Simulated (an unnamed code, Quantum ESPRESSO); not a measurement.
# H-GeGe-H chair, 1 layer: the dipole at a withheld member of a series

How the rows were computed: Quantum ESPRESSO 7.5, PBE, GBRV ultrasoft. Cell and atoms are relaxed without a field with a D3(BJ) correction and then held. Sawtooth field with dipole correction, 17 Å of vacuum in the starting cell, Fermi-Dirac smearing of 0.002 Ry; bands along a path at each field. The series steps the field along the normal.

| field along the normal | dipole (e Å) |
| --- | --- |
| 0 V/Å | −0.0000 |
| 0.05 V/Å | 0.0149 |
| 0.1 V/Å | 0.0298 |
| 0.2 V/Å | 0.0596 |
| 0.3 V/Å | 0.0895 |

To predict: What is the dipole at 0.4 V/Å?

**Fit.** The rows at 0.2 V/Å and 0.3 V/Å give a slope of (0.0895 − (0.0596))/(0.3 − (0.2)) = 0.299, so a straight line gives 0.1194 e Å. A parabola through these and the row at 0.1 V/Å gives 0.1195 e Å.

**Check.** 0.1194 e Å. The line misses by 0.0000 and the parabola by +0.0001 e Å. Both misses are under 5 % of the step from the nearer row.

**Limits.** Ions are held; semilocal gaps are too small; in strong fields empty levels can belong to the vacuum; one stacking. Members without a usable value, or on the other side of zero field or charge, are not listed.

Measured cost of this study's runs, whether or not they are used above (PBE, GeH, 4 atoms), all on 4 MPI ranks of AMD EPYC 9R14 (Zen 4), shared host:

| program | run | k-mesh | cutoff | runs | wall time |
| --- | --- | --- | --- | --- | --- |
| Quantum ESPRESSO's pw.x | SCF | 6×6×1 | 40 Ry | 11 | 8 to 12 s each |
| Quantum ESPRESSO's pp.x | post-processing | – | – | 11 | 1.4 s each |
| Quantum ESPRESSO's pw.x | bands at fixed density | – | 40 Ry | 11 | 9 to 9.9 s each |

Each time is that of one step. Some steps read the files of earlier runs, which need not all be listed here.
